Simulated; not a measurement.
# λ, α²F and ρ(T) of Sc2C MXene sheet

Question: is the lattice of Sc2C MXene sheet stable, and if so, what are its coupling constant and resistivity?

Method: DFT PBEsol, scalar-relativistic, plane waves, PAW.

## 1. Starting point

The cell holds 3 atoms: 2 Sc and 1 C. Cell: a = 3.300 Å, b = 3.300 Å, c = 15.300 Å, α = 90.0°, β = 90.0°, γ = 120.0°. Vacuum lies along c.

As a file:

```cif
data_structure
_symmetry_space_group_name_H-M 'P 1'
_symmetry_Int_Tables_number 1
_cell_length_a 3.3000
_cell_length_b 3.3000
_cell_length_c 15.3000
_cell_angle_alpha 90.000
_cell_angle_beta 90.000
_cell_angle_gamma 120.000
_cell_volume 144.29
loop_
_atom_site_label
_atom_site_type_symbol
_atom_site_fract_x
_atom_site_fract_y
_atom_site_fract_z
_atom_site_occupancy
Sc1 Sc 0.00000 0.00000 0.42484 1
C2 C 0.33333 0.66667 0.50000 1
Sc3 Sc 0.66667 0.33333 0.57516 1
```

## 2. Relaxation

Lattice constant and positions set the bands and the force constants, so the cell is relaxed first.

input.yaml

```yaml
crystal:
  lattice:
    - [3.3, 0.0, 0.0]
    - [-1.65, 2.85788, 0.0]
    - [0.0, 0.0, 15.3]
  atoms:
    - { symbol: Sc, position: [0.0, 0.0, 0.4248366] }
    - { symbol: C, position: [0.33333333, 0.66666667, 0.5] }
    - { symbol: Sc, position: [0.66666667, 0.33333333, 0.5751634] }
  periodic: [true, true, false]
kpoints:
  mp_grid: { grid: [12, 12, 1] }
hamiltonian:
  xc: pbesol
scf:
  occupations: { method: gaussian, width: 0.1 }
output:
  forces: true
  stress: true
  eigenvalues: true
relax:
  adjacent_minimum: "off"
  f_tol: 0.005
  max_steps: 80
  cell: { stress_2d_tol: 0.02 }
```

On the command line:

```bash
$ dft run input.yaml --threads 4 --pin off --max-ram 16384MiB --backend cpu --events-out ev --progress --plain --runs-dir out
```

Numbers of over 12 decimals in the logs are rounded to 6 here.

The log of the run:

```text
Warning: crystal.periodic: the lattice vector that does not repeat stood 0.000° off the slab's normal, 15.300 Å along it as the deck builds it. The run solves the slab on a vector along the normal, 28.400 Å long, with every atom where it was (on the deck's vector they left 13.00 Å outside them, and the widest stretch free of ions among them is 1.15 Å). A fractional position that the run reports is one of the run's ce [...]
crystal.periodic: the lattice vector that does not repeat stood 0.000° off the slab's normal, 15.300 Å along it as the deck builds it. The run solves the slab on a vector along the normal, 28.400 Å long, with every atom where it was (on the deck's vector they left 13.00 Å outside them, and the widest stretch free of ions among them is 1.15 Å). A fractional position that the run reports is one of the run's cell, which [...]
Engine: dft, aarch64-unknown-linux-gnu
Pseudopotentials: kind: paw
Pseudopotential: Sc, paw, valence charge 11, recommended cutoff 420 eV (normal), Sc.paw
Pseudopotential: C, paw, valence charge 4, recommended cutoff 420 eV (normal), C.paw
Functional definition: PBEsol
  exchange = pbesol_x
  correlation = pbesol_c
Crystal: 3 atoms, lattice volume = 267.841 Å³
Basis set: ecut = 420 eV, 5339 PW (Γ), exchange–correlation on 48×48×384 points (8 copies of the dense FFT grid, shifted against one another)
Bands: 17, of which v1, the nominal top of the filled ones, is band 13 counted from 1 (12 counted from 0)
Symmetry: 12 space group operations
Space group: P-3m1 (ITA 164), of the structure as read, at distance tolerance 6.4e-5 Å
k-points: 19 of 144
Non-local potential: Sc, projectors of the file, l = 0: 3, l = 1: 2, l = 2: 3, l = 3: 1
Non-local potential: C, projectors of the file, l = 0: 2, l = 1: 2, l = 2: 1
PAW form: soft (Blöchl's): semilocal exchange-correlation on the pseudo side does not see the compensation charge
PAW frozen core: Sc, regenerated for the run's functional, and the local potential with it (the file was generated under x = pbe(κ = 0.804, μ = 0.219515), c = pbe(β = 0.066725))
PAW frozen core: C, regenerated for the run's functional, and the local potential with it (the file was generated under x = pbe(κ = 0.804, μ = 0.219515), c = pbe(β = 0.066725))
PAW one-centre angular grid: Sc, 590 points (default); XC on 64 Gauss nodes
PAW one-centre angular grid: C, 110 points (default); XC on 64 Gauss nodes
Initial density: superposition of atomic densities (neutral atoms: chi_scale 0, normalization atom), corrected by the library's trained network
Initial wavefunctions: pseudopotential atomic-orbital guess
Functional: x = pbesol(κ = 0.804, μ = 0.123457), c = pbesol(β = 0.046)
SCF iter   1: F=—  HF=-4469.613104 eV  |F-HF|=—  |Δ(HF+E_count)|=         —  Δρ=4.30e-3  dr2=1.35e-1  ethr=1.77e-3  ⟨swp⟩=8.4  Hψ=2114  notcnv=0
preconditioner: auto → LDOS  [metal: Δε(μ)=0.034 eV  Ē_g=4.904 eV  σ=0.100 eV  W_gap=0.19  n_scr=16 (ndim 8)  ℏωp=7.2 eV  f_vac=0.726  D(μ)=3.24/eV (n_scr^D=12)  β→1.0]
SCF iter   2: F=—  HF=-4469.600709 eV  |F-HF|=—  |Δ(HF+E_count)|=   1.24e-2  Δρ=3.15e-3  dr2=4.07e-2  ethr=5.20e-4  ⟨swp⟩=2.8  Hψ=723  notcnv=0
SCF iter   3: F=—  HF=-4469.595507 eV  |F-HF|=—  |Δ(HF+E_count)|=   5.20e-3  Δρ=6.42e-4  dr2=2.10e-3  ethr=1.57e-4  ⟨swp⟩=2.7  Hψ=553  notcnv=0
SCF iter   4: F=—  HF=-4469.595708 eV  |F-HF|=—  |Δ(HF+E_count)|=   2.01e-4  Δρ=1.58e-4  dr2=1.22e-4  ethr=8.06e-6  ⟨swp⟩=3.1  Hψ=549  notcnv=0
SCF iter   5: F=—  HF=-4469.595766 eV  |F-HF|=—  |Δ(HF+E_count)|=   5.72e-5  Δρ=1.06e-4  dr2=6.98e-5  ethr=4.70e-7  ⟨swp⟩=3.2  Hψ=623  notcnv=0
SCF iter   6: F=—  HF=-4469.595759 eV  |F-HF|=—  |Δ(HF+E_count)|=   6.29e-6  Δρ=2.45e-5  dr2=8.36e-6  ethr=2.68e-7  ⟨swp⟩=2.7  Hψ=578  notcnv=0
SCF iter   7: F=—  HF=-4469.595760 eV  |F-HF|=—  |Δ(HF+E_count)|=   5.72e-7  Δρ=1.20e-5  dr2=1.10e-6  ethr=3.22e-8  ⟨swp⟩=3.1  Hψ=548  notcnv=0
SCF iter   8: F=-4469.595760 eV  HF=-4469.595760 eV  |F-HF|=7.25e-8  |Δ(HF+E_count)|=   2.24e-7  Δρ=4.29e-6  dr2=6.96e-8  ethr=3.85e-10  ⟨swp⟩=7.3  Hψ=2130  notcnv=0
SCF 1 converged in 8 iterations: F = -4469.595760 eV  dr2 = 6.96e-8
  greatest PAW one-centre occupation: 0.998 electrons in one spin orbital (limit 2), on the Sc atom at site 2 (counted from 0), in its partial waves of l = 0
relax step   1: F+E_penalty+E_count = -4469.59576018 eV  Δ(F+E_penalty+E_count) = +0.000e0 eV  max|allowed force component| = 6.308e-1 eV/Å  Δτ_max = 0.0000 Å  P = +1.000 N/m  Ω = 267.841 Å³  fix = [c, alpha, beta]  reactions: c +0.000 N/m  (8 SCF iters, dr2 threshold 1.00e-7 eV, accepted)
Crystal: 3 atoms, lattice volume = 263.079 Å³
Basis set: ecut = 420 eV, 5243 PW (Γ), exchange–correlation on 48×48×384 points (8 copies of the dense FFT grid, shifted against one another)
Initial density: handed on by an earlier stage of this run
Initial wavefunctions: those handed on with the density
iter 1 solved again at ethr=6.54e-4 eV; its pass at ethr=3.10e-3 eV (dr2=1.70e-1 eV) is discarded
SCF iter   1: F=—  HF=-4469.648740 eV  |F-HF|=—  |Δ(HF+E_count)|=         —  Δρ=5.45e-3  dr2=1.70e-1  ethr=6.54e-4  ⟨swp⟩=1.9  Hψ=2896  notcnv=0
preconditioner: auto → LDOS  [metal: Δε(μ)=0.020 eV  Ē_g=4.667 eV  σ=0.100 eV  W_gap=0.11  n_scr=16 (ndim 8)  ℏωp=7.2 eV  f_vac=0.715  D(μ)=3.65/eV (n_scr^D=14)  β→1.0]
SCF iter   2: F=—  HF=-4469.625289 eV  |F-HF|=—  |Δ(HF+E_count)|=   2.35e-2  Δρ=3.07e-3  dr2=4.90e-2  ethr=6.53e-4  ⟨swp⟩=2.9  Hψ=675  notcnv=0
SCF iter   3: F=—  HF=-4469.618594 eV  |F-HF|=—  |Δ(HF+E_count)|=   6.70e-3  Δρ=6.77e-4  dr2=1.73e-3  ethr=1.89e-4  ⟨swp⟩=2.9  Hψ=718  notcnv=0
SCF iter   4: F=—  HF=-4469.618350 eV  |F-HF|=—  |Δ(HF+E_count)|=   2.44e-4  Δρ=2.23e-4  dr2=2.13e-4  ethr=6.64e-6  ⟨swp⟩=3.1  Hψ=655  notcnv=0
SCF iter   5: F=—  HF=-4469.618367 eV  |F-HF|=—  |Δ(HF+E_count)|=   1.76e-5  Δρ=5.90e-5  dr2=2.63e-5  ethr=8.19e-7  ⟨swp⟩=2.7  Hψ=611  notcnv=0
SCF iter   6: F=—  HF=-4469.618372 eV  |F-HF|=—  |Δ(HF+E_count)|=   4.15e-6  Δρ=1.30e-5  dr2=2.35e-6  ethr=1.01e-7  ⟨swp⟩=2.4  Hψ=448  notcnv=0
SCF iter   7: F=-4469.618372 eV  HF=-4469.618372 eV  |F-HF|=1.43e-7  |Δ(HF+E_count)|=   4.61e-7  Δρ=4.63e-6  dr2=1.28e-7  ethr=1.15e-9  ⟨swp⟩=11.1  Hψ=2038  notcnv=0
SCF 2 converged in 7 iterations: F = -4469.618372 eV  dr2 = 1.28e-7
relax step   2: F+E_penalty+E_count = -4469.61837224 eV  Δ(F+E_penalty+E_count) = -2.261e-2 eV  max|allowed force component| = 3.724e-1 eV/Å  Δτ_max = 0.0823 Å  P = -0.440 N/m  Ω = 263.079 Å³  energy of the carried Pulay correction = +5.946e-4 eV  fix = [c, alpha, beta]  reactions: c -0.000 N/m  (7 SCF iters, dr2 threshold 3.00e-7 eV, accepted)
Crystal: 3 atoms, lattice volume = 265.147 Å³
Basis set: ecut = 420 eV, 5267 PW (Γ), exchange–correlation on 48×48×384 points (8 copies of the dense FFT grid, shifted against one another)
iter 1 solved again at ethr=8.43e-5 eV; its pass at ethr=3.10e-3 eV (dr2=2.19e-2 eV) is discarded
SCF iter   1: F=—  HF=-4469.631444 eV  |F-HF|=—  |Δ(HF+E_count)|=         —  Δρ=1.98e-3  dr2=2.01e-2  ethr=8.43e-5  ⟨swp⟩=2.0  Hψ=2753  notcnv=0
preconditioner: auto → LDOS  [insulator: Δε(μ)=0.100 eV  Ē_g=4.869 eV  σ=0.100 eV  W_gap=0.51  n_scr=16 (ndim 8)  ℏωp=7.2 eV  f_vac=0.719  D(μ)=3.17/eV (n_scr^D=12)  ε∞_Penn≈3.2  β→1.0]
SCF iter   2: F=—  HF=-4469.628642 eV  |F-HF|=—  |Δ(HF+E_count)|=   2.80e-3  Δρ=1.08e-3  dr2=7.67e-3  ethr=7.72e-5  ⟨swp⟩=3.6  Hψ=735  notcnv=0
SCF iter   3: F=—  HF=-4469.627748 eV  |F-HF|=—  |Δ(HF+E_count)|=   8.94e-4  Δρ=2.13e-4  dr2=1.79e-4  ethr=2.95e-5  ⟨swp⟩=3.3  Hψ=628  notcnv=0
SCF iter   4: F=—  HF=-4469.627739 eV  |F-HF|=—  |Δ(HF+E_count)|=   8.80e-6  Δρ=9.78e-5  dr2=5.16e-5  ethr=6.90e-7  ⟨swp⟩=3.4  Hψ=727  notcnv=0
SCF iter   5: F=—  HF=-4469.627737 eV  |F-HF|=—  |Δ(HF+E_count)|=   1.64e-6  Δρ=3.38e-5  dr2=1.01e-5  ethr=1.99e-7  ⟨swp⟩=2.4  Hψ=553  notcnv=0
SCF iter   6: F=—  HF=-4469.627737 eV  |F-HF|=—  |Δ(HF+E_count)|=   1.82e-7  Δρ=1.45e-5  dr2=1.23e-6  ethr=3.87e-8  ⟨swp⟩=3.0  Hψ=507  notcnv=0
SCF iter   7: F=-4469.627737 eV  HF=-4469.627737 eV  |F-HF|=7.60e-8  |Δ(HF+E_count)|=   4.18e-8  Δρ=4.35e-6  dr2=1.00e-7  ethr=1.15e-9  ⟨swp⟩=10.5  Hψ=1953  notcnv=0
SCF 3 converged in 7 iterations: F = -4469.627737 eV  dr2 = 1.00e-7
relax step   3: F+E_penalty+E_count = -4469.62773702 eV  Δ(F+E_penalty+E_count) = -9.365e-3 eV  max|allowed force component| = 2.497e-2 eV/Å  Δτ_max = 0.0316 Å  P = -0.088 N/m  Ω = 265.147 Å³  energy of the carried Pulay correction = +3.351e-4 eV  fix = [c, alpha, beta]  reactions: c -0.000 N/m  (7 SCF iters, dr2 threshold 3.00e-7 eV, accepted)
[...]
relax step   4: F+E_penalty+E_count = -4469.62793345 eV  Δ(F+E_penalty+E_count) = -1.964e-4 eV  max|allowed force component| = 1.746e-3 eV/Å  Δτ_max = 0.0029 Å  P = -0.052 N/m  Ω = 264.688 Å³  energy of the carried Pulay correction = +3.925e-4 eV  fix = [c, alpha, beta]  reactions: c -0.000 N/m  (5 SCF iters, dr2 threshold 3.90e-8 eV, accepted)
[...]
relax step   5: F+E_penalty+E_count = -4469.62796765 eV  Δ(F+E_penalty+E_count) = -3.420e-5 eV  max|allowed force component| = 3.324e-5 eV/Å  Δτ_max = 0.0003 Å  P = -0.010 N/m  Ω = 264.508 Å³  energy of the carried Pulay correction = +4.150e-4 eV  fix = [c, alpha, beta]  reactions: c -0.000 N/m  (5 SCF iters, dr2 threshold 4.39e-9 eV, accepted)
Initial wavefunctions: pseudopotential atomic-orbital guess (no wavefunctions were taken with the density)
iter 1 solved again at ethr=5.12e-7 eV; its pass at ethr=3.10e-3 eV (dr2=1.33e-4 eV) is discarded
SCF iter   1: F=—  HF=-4469.627579 eV  |F-HF|=—  |Δ(HF+E_count)|=         —  Δρ=1.40e-5  dr2=9.26e-8  ethr=5.12e-7  ⟨swp⟩=5.0  Hψ=3303  notcnv=0
eigensolver tolerance schedule: the retry pair's looser diagonalisation over-reported the residual by 1437.12 of it (diagonalisation noise at 0.31 of the residual, at the tolerance the schedule requests for it); recorded, not acted on — ethr = c·dr2/N_el stays at c = 1.0e-1
preconditioner: auto → LDOS  [metal: Δε(μ)=0.078 eV  Ē_g=4.830 eV  σ=0.100 eV  W_gap=0.41  n_scr=16 (ndim 8)  ℏωp=7.2 eV  f_vac=0.719  D(μ)=3.38/eV (n_scr^D=12)  β→1.0]
SCF iter   2: F=—  HF=-4469.627585 eV  |F-HF|=—  |Δ(HF+E_count)|=   6.24e-6  Δρ=3.34e-6  dr2=3.17e-8  ethr=3.56e-10  ⟨swp⟩=4.4  Hψ=936  notcnv=0
SCF iter   3: F=—  HF=-4469.627585 eV  |F-HF|=—  |Δ(HF+E_count)|=   1.28e-8  Δρ=1.04e-6  dr2=3.55e-9  ethr=1.22e-10  ⟨swp⟩=2.6  Hψ=464  notcnv=0
SCF iter   4: F=—  HF=-4469.627585 eV  |F-HF|=—  |Δ(HF+E_count)|=   4.59e-9  Δρ=2.17e-7  dr2=2.18e-10  ethr=1.36e-11  ⟨swp⟩=3.0  Hψ=501  notcnv=0
SCF iter   5: F=—  HF=-4469.627585 eV  |F-HF|=—  |Δ(HF+E_count)|=  5.44e-10  Δρ=6.68e-8  dr2=4.60e-11  ethr=1.00e-12  ⟨swp⟩=2.6  Hψ=521  notcnv=0
SCF iter   6: F=-4469.627585 eV  HF=-4469.627585 eV  |F-HF|=8.19e-12  |Δ(HF+E_count)|=  5.64e-11  Δρ=1.41e-8  dr2=1.55e-12  ethr=1.00e-12  ⟨swp⟩=11.0  Hψ=2299  notcnv=0
SCF 6 converged in 6 iterations: F = -4469.627585 eV  dr2 = 1.55e-12
relax step   6: F+E_penalty+E_count = -4469.62758549 eV  Δ(F+E_penalty+E_count) = +3.822e-4 eV  max|allowed force component| = 5.372e-5 eV/Å  Δτ_max = 0.0000 Å  P = -0.017 N/m  Ω = 264.508 Å³  fix = [c, alpha, beta]  reactions: c -0.000 N/m  stress off target by 1.70e-2 N/m on what of the cell is left free  SCF on the basis re-selected at this cell (its energy is not comparable with the rows above)  (6 SCF iters)
basis re-selected at this cell: Δ(F+E_penalty+E_count) = +3.822e-4 eV, ΔP = -0.007 N/m vs the last step (what re-selecting the basis moved, of the pressure what is left beyond the Pulay correction that the steps carried, after the strain that the cell walked since its last selection, with what the two solves' SCF thresholds leave and, on support functions, any second-order correction that the steps lacked; it is no m [...]
SCF converged after 6 iterations
Free energy (F): -4469.627585 eV
Harris-Foulkes:  -4469.627585 eV  (|F-HF|=8.19e-12)
Internal energy: -4469.610707 eV  (E = F + TS)
E sigma→0 (E₀):  -4469.619146 eV
Entropy (-TS):   -0.016879 eV (-5.626 meV/atom)
Fermi energy:    -4.129973 eV
--- Per-component energies (eV) ---
  E_band       = -669.909019
  E_kinetic    = 612.566585
  E_local      = -39179.616646  (includes V_loc(G=0)·N_el)
  E_nonlocal   = 194.598676
  E_hartree    = 19129.054584
  E_xc         = -255.055501
  E_vxc        = -317.358825  (∫ρ·V_xc dr)
  E_paw        = -1959.011622  (= ΣΔE_a)
  E_vpaw       = -238.207812  (= ΣTr[D̂ρ^β])
  E_aug_tail   = 0.000031  (compensation charges beyond the density's cutoff)
  E_ewald      = 16987.574036
  E_core_change = 0.279151  (= ΣΔE_core)
  E_smearing   = -0.016879  (= −TS)
  E_closure    = -0.000000  (closes the sum)
  Σ components = -4469.627585   (vs F -4469.627585, Δ=0.00e0)
--- Forces (eV/Å), atoms counted from 1 ---
  atom   1  Sc    -0.00000000    -0.00000000    -0.00005372
  atom   2  C      0.00000000    -0.00000000     0.00000000
  atom   3  Sc     0.00000000     0.00000000     0.00005372
  max |Σ_I F_I| component: 9.25e-18 eV/Å
--- 2D stress c σ (N/m, compression-positive) ---
       -0.017003       0.000000      -0.000000
       -0.000000      -0.017003       0.000000
       -0.000000       0.000000      -0.000000
  P = ½ c Tr σ = -0.0170 N/m
--- Band table (eV; the first three rows and the last of 19) ---
  k-point 0: bands = [... 9 lower, -8.5487, -5.7999, -5.7999, -5.1869, -4.4705, -2.7373, -2.4936, -2.4936]
  k-point 1: bands = [... 9 lower, -8.4086, -6.1145, -5.7811, -4.9524, -4.4290, -2.7332, -2.6618, -2.4024]
  k-point 2: bands = [... 9 lower, -8.0206, -6.6298, -5.7436, -4.6449, -4.2894, -3.2273, -2.5483, -2.1589]
  k-point 18: bands = [... 9 lower, -7.0432, -7.0432, -6.1982, -3.5803, -3.5803, -3.5042, -2.2775, -1.2382]
--- Relaxed structure (5 steps of the walk, 5 accepted, 1 SCFs on fresh bases) ---
  F+E_penalty+E_count = -4469.62758549 eV   max|allowed force component| = 5.372e-5 eV/Å   (the final SCF, on the basis selected at the relaxed cell)
  cell:  # Å, volume = 264.5083 Å³
    - [3.279406, 0.0, 0]
    - [-1.639703, 2.840049, 0]
    - [0, 0, 28.40000008]
  atoms:
    - { symbol: Sc, position: [-1.2117057364566907e-18, 0, 0.226971] }
    - { symbol: C, position: [0.333333, 0.666667, 0.269366] }
    - { symbol: Sc, position: [0.666667, 0.333333, 0.311761] }
```

Elapsed: 10 s, on 4 threads of Arm Neoverse V1, shared host; peak memory 0.58 GiB.

Step by step:

```
step  energy less that of the first step (eV)  largest force component (eV/Å)  volume (Å³)
   1                                   0.0000                          0.6308       267.84
   2                                  -0.0226                          0.3724       263.08
   3                                  -0.0320                          0.0250       265.15
   4                                  -0.0322                          0.0017       264.69
   5                                  -0.0322                          0.0000       264.51
  6*                                  -0.0318                          0.0001       264.51
```

Relaxation steps marked * repeat the geometry before them on a plane-wave basis chosen anew for their cell, so energy and pressure can jump there.

Forces are held to the 12 operations that the run works with; a distortion that breaks them can't arise in this run.

```
cell as run  before  after  change
      a (Å)   3.300  3.279  -0.6 %
      b (Å)   3.300  3.279  -0.6 %
```

The atoms that moved most (Å, along periodic axes as changes of fractional coordinates times the final cell, across vacuum about the mean position):

```
atom     dx     dy      dz  length
 Sc3  0.000  0.000   0.054   0.054
 Sc1  0.000  0.000  -0.054   0.054
```

Final coordinates:

```xyz
3
Lattice="3.2794 0.0000 0.0000 -1.6397 2.8400 0.0000 0.0000 0.0000 28.4000" Properties=species:S:1:pos:R:3
Sc    0.0000    0.0000    6.4460
C     0.0000    1.8934    7.6500
Sc    1.6397    0.9467    8.8540
```

This step gave:

```
metallic on mesh  : yes
gap on the k-mesh : 0 eV
```

The relaxation ends with a largest force component of 5.4e-5 eV/Å.

## 3. Relaxing tightly for phonons

No force is left; the cell is relaxed once more with another smearing and tight thresholds.

input.yaml

```yaml
crystal:
  lattice:
    - [3.2794060529, 0.0, 0.0]
    - [-1.6397030264, 2.8400489511, 0.0]
    - [0.0, 0.0, 28.40000008]
  atoms:
    - { symbol: Sc, position: [0.0, 0.0, 0.2269709622] }
    - { symbol: C, position: [0.3333333333, 0.6666666667, 0.2693661964] }
    - { symbol: Sc, position: [0.6666666667, 0.3333333333, 0.3117614306] }
  periodic: [true, true, false]
kpoints:
  mp_grid: { grid: [9, 9, 1] }
hamiltonian:
  xc: pbesol
scf:
  occupations: { method: methfessel_paxton, width: 0.2 }
output:
  forces: true
  stress: true
  eigenvalues: true
relax:
  adjacent_minimum: "off"
  f_tol: 0.001
  max_steps: 60
  cell: { stress_2d_tol: 0.002 }
```

The log of the run:

```text
[the first part of the log is left out]
  E_paw        = -1958.998208  (= ΣΔE_a)
  E_vpaw       = -238.185977  (= ΣTr[D̂ρ^β])
  E_aug_tail   = 0.000031  (compensation charges beyond the density's cutoff)
  E_ewald      = 17031.092637
  E_core_change = 0.279151  (= ΣΔE_core)
  E_smearing   = 0.004530  (= −TS)
  E_closure    = -0.000000  (closes the sum)
  Σ components = -4469.619601   (vs F -4469.619601, Δ=0.00e0)
[...]
--- 2D stress c σ (N/m, compression-positive) ---
       -0.001511       0.000000       0.000000
       -0.000000      -0.001511      -0.000000
        0.000000      -0.000000      -0.000000
  P = ½ c Tr σ = -0.0015 N/m
--- Band table (eV; the first three rows and the last of 12) ---
[...]
--- Relaxed structure (5 steps of the walk, 5 accepted, 1 SCFs on fresh bases) ---
[...]
cell:  # Å, volume = 263.7253 Å³
    - [3.274549, -2.8824730868624074e-11, 0]
    - [-1.637274, 2.835842, 0]
    - [0, 0, 28.40000008]
  atoms:
    - { symbol: Sc, position: [0, 0, 0.226845] }
    - { symbol: C, position: [0.333333, 0.666667, 0.2693661964] }
    - { symbol: Sc, position: [0.666667, 0.333333, 0.311888] }
```

Elapsed: 7 s, on 4 threads; peak memory 0.58 GiB; 25 s of CPU time.

Relaxation path:

```
step  energy less that of the first step (eV)  largest force component (eV/Å)  volume (Å³)
   1                                   0.0000                          0.0252       264.51
   2                                  -0.0002                          0.0336       263.63
   3                                  -0.0003                          0.0051       263.84
   4                                  -0.0003                          0.0005       263.75
   5                                  -0.0003                          0.0000       263.73
   6                                  -0.0002                          0.0000       263.73
```

The log counts 1 steps on a newly chosen plane-wave basis, not all of them marked here; energy and pressure can jump at such steps.

```
cell as run  before  after  change
      a (Å)   3.279  3.275  -0.1 %
      b (Å)   3.279  3.275  -0.1 %
```

The relaxed structure:

```xyz
3
Lattice="3.2745 0.0000 0.0000 -1.6373 2.8358 0.0000 0.0000 0.0000 28.4000" Properties=species:S:1:pos:R:3
Sc    0.0000    0.0000    6.4424
C     0.0000    1.8906    7.6500
Sc    1.6373    0.9453    8.8576
```

[end of part 1 of 3]

[Logs are printed without paths, hosts, clocks, repeated set-up lines and the standing remarks that a program may print on its own settings, such as how far it seeks lower states.]

[Hosts, paths, dates, database ids (printed as entryN), source tags and the programs' standing remarks are cut or masked in the printed files.]
